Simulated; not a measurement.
## AlGa7N8 (alloy, x = 0.875, one random ordering in a cell of 16 atoms, cell built by hand): band edges, effective masses and transport

Aim: where do the bands of AlGa7N8 (alloy, x = 0.875, one random ordering in a cell of 16 atoms, cell built by hand) have their extrema, how heavy are electrons and holes, and what Seebeck coefficient follows?

Program: an electronic-structure code. Level of theory: DFT r2SCAN, scalar-relativistic, plane waves, PAW; PAW set soft_1. Results are calculated unless marked as measured.

The structure was built from a prototype and need not be the compound's stable phase.

### 1. The starting structure

The structure is cubic, space group F-43m (No. 216). Conventional cell: a = 8.970 Å, b = 8.970 Å, c = 8.970 Å, α = 90.00°, β = 90.00°, γ = 90.00°. Nearest to Ga lie 4 N at 1.94 Å. Ga has 4 N at 1.94 Å nearest. Al has 4 N at 1.94 Å nearest. Nearest to N lie 4 Ga at 1.94 Å. Nearest to N lie 1 Al at 1.94 Å and 3 Ga at 1.94 Å. Farther neighbours and most contacts between anions are not listed.

Structure file:

```xyz
16
Lattice="0.0000 4.4850 4.4850 4.4850 0.0000 4.4850 4.4850 4.4850 0.0000" Properties=species:S:1:pos:R:3 pbc="T T T"
Ga    0.0000    0.0000    0.0000
Ga    2.2425    0.0000    2.2425
Ga    2.2425    2.2425    4.4850
Ga    0.0000    2.2425    2.2425
Ga    4.4850    2.2425    2.2425
Ga    2.2425    2.2425    0.0000
Ga    2.2425    4.4850    2.2425
Al    4.4850    4.4850    4.4850
N     5.6063    7.8488    5.6063
N     7.8488    7.8488    7.8488
N     7.8488    5.6063    5.6063
N     5.6063    5.6063    3.3638
N     5.6063    5.6063    7.8488
N     3.3638    5.6063    5.6063
N     3.3638    3.3638    3.3638
N     5.6063    3.3638    5.6063
```

### 2. A first look on a coarse mesh

A coarse mesh with broad smearing shows cheaply whether there is a gap and how far the cell is from rest. The later settings follow from it.

The input, input.yaml:

```yaml
crystal:
  lattice:
    - [0.0, 4.485, 4.485]
    - [4.485, 0.0, 4.485]
    - [4.485, 4.485, 0.0]
  atoms:
    - { symbol: Ga, position: [0.0, 0.0, 0.0] }
    - { symbol: Ga, position: [0.0, 0.5, 0.0] }
    - { symbol: Ga, position: [0.5, 0.5, 0.0] }
    - { symbol: Ga, position: [0.5, 0.0, 0.0] }
    - { symbol: Ga, position: [0.0, 0.5, 0.5] }
    - { symbol: Ga, position: [0.0, 0.0, 0.5] }
    - { symbol: Ga, position: [0.5, 0.0, 0.5] }
    - { symbol: Al, position: [0.5, 0.5, 0.5] }
    - { symbol: "N", position: [0.875, 0.375, 0.875] }
    - { symbol: "N", position: [0.875, 0.875, 0.875] }
    - { symbol: "N", position: [0.375, 0.875, 0.875] }
    - { symbol: "N", position: [0.375, 0.375, 0.875] }
    - { symbol: "N", position: [0.875, 0.875, 0.375] }
    - { symbol: "N", position: [0.875, 0.375, 0.375] }
    - { symbol: "N", position: [0.375, 0.375, 0.375] }
    - { symbol: "N", position: [0.375, 0.875, 0.375] }
kpoints:
  mp_grid: { grid: [4, 4, 4] }
hamiltonian:
  xc: r2scan
  pseudopotentials: { kind: paw, paw: { folder: soft_1 } }
scf:
  occupations: { method: gaussian, width: 0.1 }
output:
  forces: true
  stress: true
  eigenvalues: true
basis:
  ecutwfc: 600.0
```

Command:

```console
$ dft run input.yaml --threads 4 --pin off --max-ram 10240MiB --backend cpu --events-out ev --progress --plain --runs-dir out
```

Numbers of over 12 decimals in the logs are rounded to 6 here.

The log of the run:

```text
Engine: dft, x86_64-unknown-linux-gnu
Pseudopotentials: kind: paw
Pseudopotential: Ga, paw, valence charge 13, recommended cutoff 500 eV (meta_gga), soft_1/Ga.paw
Pseudopotential: Al, paw, valence charge 3, recommended cutoff 500 eV (meta_gga), soft_1/Al.paw
Pseudopotential: N, paw, valence charge 5, recommended cutoff 500 eV (meta_gga), soft_1/N.paw
Functional definition: r2SCAN
  parameter k0 = 0.174
  parameter k1 = 0.065
  parameter a1 = 4.9479
  exchange = r2scan_x(k0 = k0, k1 = k1, a1 = a1)
  correlation = r2scan_c
Crystal: 16 atoms, lattice volume = 180.434 Å³
Basis set: ecut = 600 eV, 5985 PW (Γ), exchange–correlation on 216×216×216 points (64 copies of the dense FFT grid, shifted against one another)
Bands: 83, of which v1, the nominal top of the filled ones, is band 67 counted from 1 (66 counted from 0)
Symmetry: 24 space group operations
Space group: F-43m (ITA 216), of the structure as read, at distance tolerance 5.7e-5 Å
k-points: 8 of 64 (time reversal used)
Non-local potential: Ga, projectors of the file, l = 0: 2, l = 1: 2, l = 2: 3, l = 3: 1
Non-local potential: Al, projectors of the file, l = 0: 2, l = 1: 2, l = 2: 1
Non-local potential: N, projectors of the file, l = 0: 2, l = 1: 2, l = 2: 1
PAW form: soft (Blöchl's): semilocal exchange-correlation on the pseudo side does not see the compensation charge
PAW frozen core: Ga, regenerated for the run's functional (the file was generated under x = pbe(κ = 0.804, μ = 0.219515), c = pbe(β = 0.066725))
PAW frozen core: Al, regenerated for the run's functional (the file was generated under x = pbe(κ = 0.804, μ = 0.219515), c = pbe(β = 0.066725))
PAW frozen core: N, regenerated for the run's functional (the file was generated under x = pbe(κ = 0.804, μ = 0.219515), c = pbe(β = 0.066725))
PAW one-centre angular grid: Ga, 590 points (default); XC on 160 Gauss nodes
PAW one-centre angular grid: Al, 302 points (default); XC on 160 Gauss nodes
PAW one-centre angular grid: N, 302 points (default); XC on 160 Gauss nodes
Initial density: superposition of atomic densities (chi_scale 0.1, normalization cell, long waves kept (reshape's long-wave potential 0.05 eV rms))
Initial wavefunctions: pseudopotential atomic-orbital guess
Functional: x = r2scan, c = r2scan; τ floored in thin density (d = 2e-4 eV/Å³)
SCF iter   1: F=—  HF=-30167.235384 eV  |F-HF|=—  |Δ(HF+E_count)|=         —  Δρ=1.19e-1  dr2=2.13e1  dr2_τ=2.44e0  ethr=3.10e-3  ⟨swp⟩=5.6  Hψ=2290  notcnv=0  defer=6
preconditioner: auto → Resta (q_TF=auto, 2.596 Å⁻¹)  ε∞=4.2  [insulator: Δε(μ)=3.033 eV  Ē_g=17.819 eV  σ=0.100 eV  W_gap=1.00  n_scr=58 (ndim 8)  ℏωp=32.0 eV  f_vac=0.000  D(μ)=0.00/eV (n_scr^D=0)  ε∞_Penn≈4.2]
SCF iter   2: F=—  HF=-30162.666453 eV  |F-HF|=—  |Δ(HF+E_count)|=    4.57e0  Δρ=5.19e-2  dr2=2.79e0  dr2_τ=3.27e-1  ethr=3.10e-3  ⟨swp⟩=2.9  Hψ=1398  notcnv=0  defer=78
SCF iter   3: F=—  HF=-30162.992517 eV  |F-HF|=—  |Δ(HF+E_count)|=   3.26e-1  Δρ=1.86e-2  dr2=4.77e-1  dr2_τ=3.16e-2  ethr=2.09e-3  ⟨swp⟩=2.0  Hψ=636  notcnv=0  defer=38
automatic band count: iteration 3 solves 78 bands in place of 83: the levels show a gap, and the empty bands left out lie too high to hold charge; the band table lists the bands solved (type scf.n_extra_bands for more)
SCF iter   4: F=—  HF=-30162.976584 eV  |F-HF|=—  |Δ(HF+E_count)|=   1.59e-2  Δρ=3.70e-3  dr2=1.46e-2  dr2_τ=1.07e-3  ethr=3.56e-4  ⟨swp⟩=2.2  Hψ=913  notcnv=0  defer=38
SCF iter   5: F=—  HF=-30162.990157 eV  |F-HF|=—  |Δ(HF+E_count)|=   1.36e-2  Δρ=2.13e-3  dr2=5.58e-3  dr2_τ=2.51e-4  ethr=1.09e-5  ⟨swp⟩=2.0  Hψ=1162  notcnv=0  defer=38
SCF iter   6: F=—  HF=-30162.985040 eV  |F-HF|=—  |Δ(HF+E_count)|=   5.12e-3  Δρ=4.62e-4  dr2=4.63e-4  dr2_τ=2.12e-5  ethr=4.16e-6  ⟨swp⟩=2.0  Hψ=1118  notcnv=0  defer=38
SCF iter   7: F=—  HF=-30162.985081 eV  |F-HF|=—  |Δ(HF+E_count)|=   4.08e-5  Δρ=1.37e-4  dr2=3.51e-5  dr2_τ=2.41e-6  ethr=3.45e-7  ⟨swp⟩=2.0  Hψ=1102  notcnv=0  defer=38
SCF iter   8: F=—  HF=-30162.985039 eV  |F-HF|=—  |Δ(HF+E_count)|=   4.20e-5  Δρ=4.92e-5  dr2=4.13e-6  dr2_τ=5.04e-7  ethr=2.62e-8  ⟨swp⟩=2.0  Hψ=1134  notcnv=0  defer=38
SCF iter   9: F=—  HF=-30162.985039 eV  |F-HF|=—  |Δ(HF+E_count)|=   5.17e-7  Δρ=1.76e-5  dr2=5.81e-7  dr2_τ=7.34e-8  ethr=3.08e-9  ⟨swp⟩=2.0  Hψ=1122  notcnv=0  defer=38
SCF iter  10: F=-30162.985039 eV  HF=-30162.985039 eV  |F-HF|=3.03e-8  |Δ(HF+E_count)|=   4.32e-8  Δρ=6.53e-6  dr2=7.56e-8  dr2_τ=1.40e-9  ethr=7.46e-11  ⟨swp⟩=11.8  Hψ=2818  notcnv=0
SCF 1 converged in 10 iterations: F = -30162.985039 eV  dr2 = 7.56e-8
  greatest PAW one-centre occupation: 0.994 electrons in one spin orbital (limit 2), on the Ga atom at site 5 (counted from 0), in its partial waves of l = 2
SCF converged after 10 iterations
Free energy (F): -30162.985039 eV
Harris-Foulkes:  -30162.985039 eV  (|F-HF|=3.03e-8)
Internal energy: -30162.985039 eV  (E = F + TS)
E sigma→0 (E₀):  -30162.985039 eV
Fermi energy:    10.353156 eV
--- Per-component energies (eV) ---
  E_band       = -109.974042
  E_kinetic    = 1840.107810
  E_local      = -10768.506307  (includes V_loc(G=0)·N_el)
  E_nonlocal   = -326.811407
  E_hartree    = 6687.677406
  E_xc         = -907.089861
  E_vxc        = -1097.895767  (∫ρ·V_xc dr)
  E_paw        = -15596.081104  (= ΣΔE_a)
  E_vpaw       = -3191.994821  (= ΣTr[D̂ρ^β])
  E_aug_tail   = 0.000034  (compensation charges beyond the density's cutoff)
  E_vtau       = 59.777203  (kinetic-family band-sum trace: ∫τ·v_τ [+ j·A + Jᵃ·Aᵃ] dr)
  E_ewald      = -11087.413526
  E_core_change = -4.868084  (= ΣΔE_core)
  E_smearing   = -0.000000  (= −TS)
  E_closure    = 0.000000  (closes the sum)
  Σ components = -30162.985039   (vs F -30162.985039, Δ=0.00e0)
--- Forces (eV/Å), atoms counted from 1 ---
  atom   1  Ga     0.00000000    -0.00000000    -0.00000000
  atom   2  Ga     0.00000000     0.03853796    -0.00000000
  atom   3  Ga     0.00000000    -0.00000000    -0.03853796
  atom   4  Ga     0.03853796    -0.00000000     0.00000000
  atom   5  Ga    -0.03853796    -0.00000000     0.00000000
  atom   6  Ga     0.00000000    -0.00000000     0.03853796
  atom   7  Ga     0.00000000    -0.03853796    -0.00000000
  atom   8  Al    -0.00000000     0.00000000     0.00000000
  atom   9  N     -0.00300678     0.00300678    -0.00300678
  atom  10  N      0.00300678     0.00300678     0.00300678
  atom  11  N      0.00300678    -0.00300678    -0.00300678
  atom  12  N     -0.57030164    -0.57030164     0.57030164
  atom  13  N     -0.00300678    -0.00300678     0.00300678
  atom  14  N      0.57030164    -0.57030164    -0.57030164
  atom  15  N      0.57030164     0.57030164     0.57030164
  atom  16  N     -0.57030164     0.57030164    -0.57030164
  max |Σ_I F_I| component: 4.44e-16 eV/Å
--- Stress (GPa, compression-positive) ---
       -0.277061       0.000000      -0.000000
        0.000000      -0.277061       0.000000
       -0.000000       0.000000      -0.277061
  P = ⅓ Tr σ = -0.2771 GPa (-2.771 kbar)
--- Band table (eV; the first three rows and the last of 8) ---
  k-point 0: bands = [... 63 lower, 8.2429, 9.1357, 9.1357, 9.1357, 11.5661, 12.9182, 12.9182, 12.9182, ... 7 higher]
  k-point 1: bands = [... 63 lower, 8.2998, 8.2998, 8.9793, 8.9793, 12.6887, 13.6748, 13.6748, 13.6786, ... 7 higher]
  k-point 2: bands = [... 63 lower, 8.5425, 8.5425, 8.6969, 8.6969, 13.8932, 14.0625, 15.0076, 15.0076, ... 7 higher]
  k-point 7: bands = [... 63 lower, 7.9694, 8.1228, 8.1345, 8.1587, 15.0650, 15.0905, 15.1660, 15.2687, ... 7 higher]
```

Elapsed: 55 s, on 4 threads of Intel Xeon at 2.50GHz (Skylake/Cascade Lake), shared host; peak memory 1.2 GiB; 72 s of CPU time.

This step gave:

```
free energy                         : -30162.9850 eV
pressure                            : -0.2771 GPa
energy per atom                     : -1885.1866 eV
volume per atom                     : 11.28 Å³/atom
VBM k                               : 0, 0, 0
CBM k                               : 0, 0, 0
gap on the ground-state mesh        : 2.430 eV
direct gap on the ground-state mesh : 2.430 eV
```

Force by atom:

```
atom  x (eV/Å)  y (eV/Å)  z (eV/Å)   size
 Ga1     0.000     0.000     0.000  0.000
 Ga2     0.000     0.039     0.000  0.039
 Ga3     0.000     0.000    -0.039  0.039
 Ga4     0.039     0.000     0.000  0.039
 Ga5    -0.039     0.000     0.000  0.039
 Ga6     0.000     0.000     0.039  0.039
 Ga7     0.000    -0.039     0.000  0.039
 Al8     0.000     0.000     0.000  0.000
  N9    -0.003     0.003    -0.003  0.005
 N10     0.003     0.003     0.003  0.005
 N11     0.003    -0.003    -0.003  0.005
 N12    -0.570    -0.570     0.570  0.988
 N13    -0.003    -0.003     0.003  0.005
 N14     0.570    -0.570    -0.570  0.988
 N15     0.570     0.570     0.570  0.988
 N16    -0.570     0.570    -0.570  0.988
```

The cell starts near rest (-0.3 GPa), and the mesh shows a gap of 2.43 eV.

(Part 1 of 4 ends here.)

[Launcher and loader lines and one remark on files are left out of these logs.]

[Logs are printed without paths, hosts, clocks, repeated set-up lines and the standing remarks that a program may print on its own settings, such as how far it seeks lower states.]

[Hosts, paths, dates, database ids (printed as entryN), source tags and the programs' standing remarks are cut or masked in the printed files.]
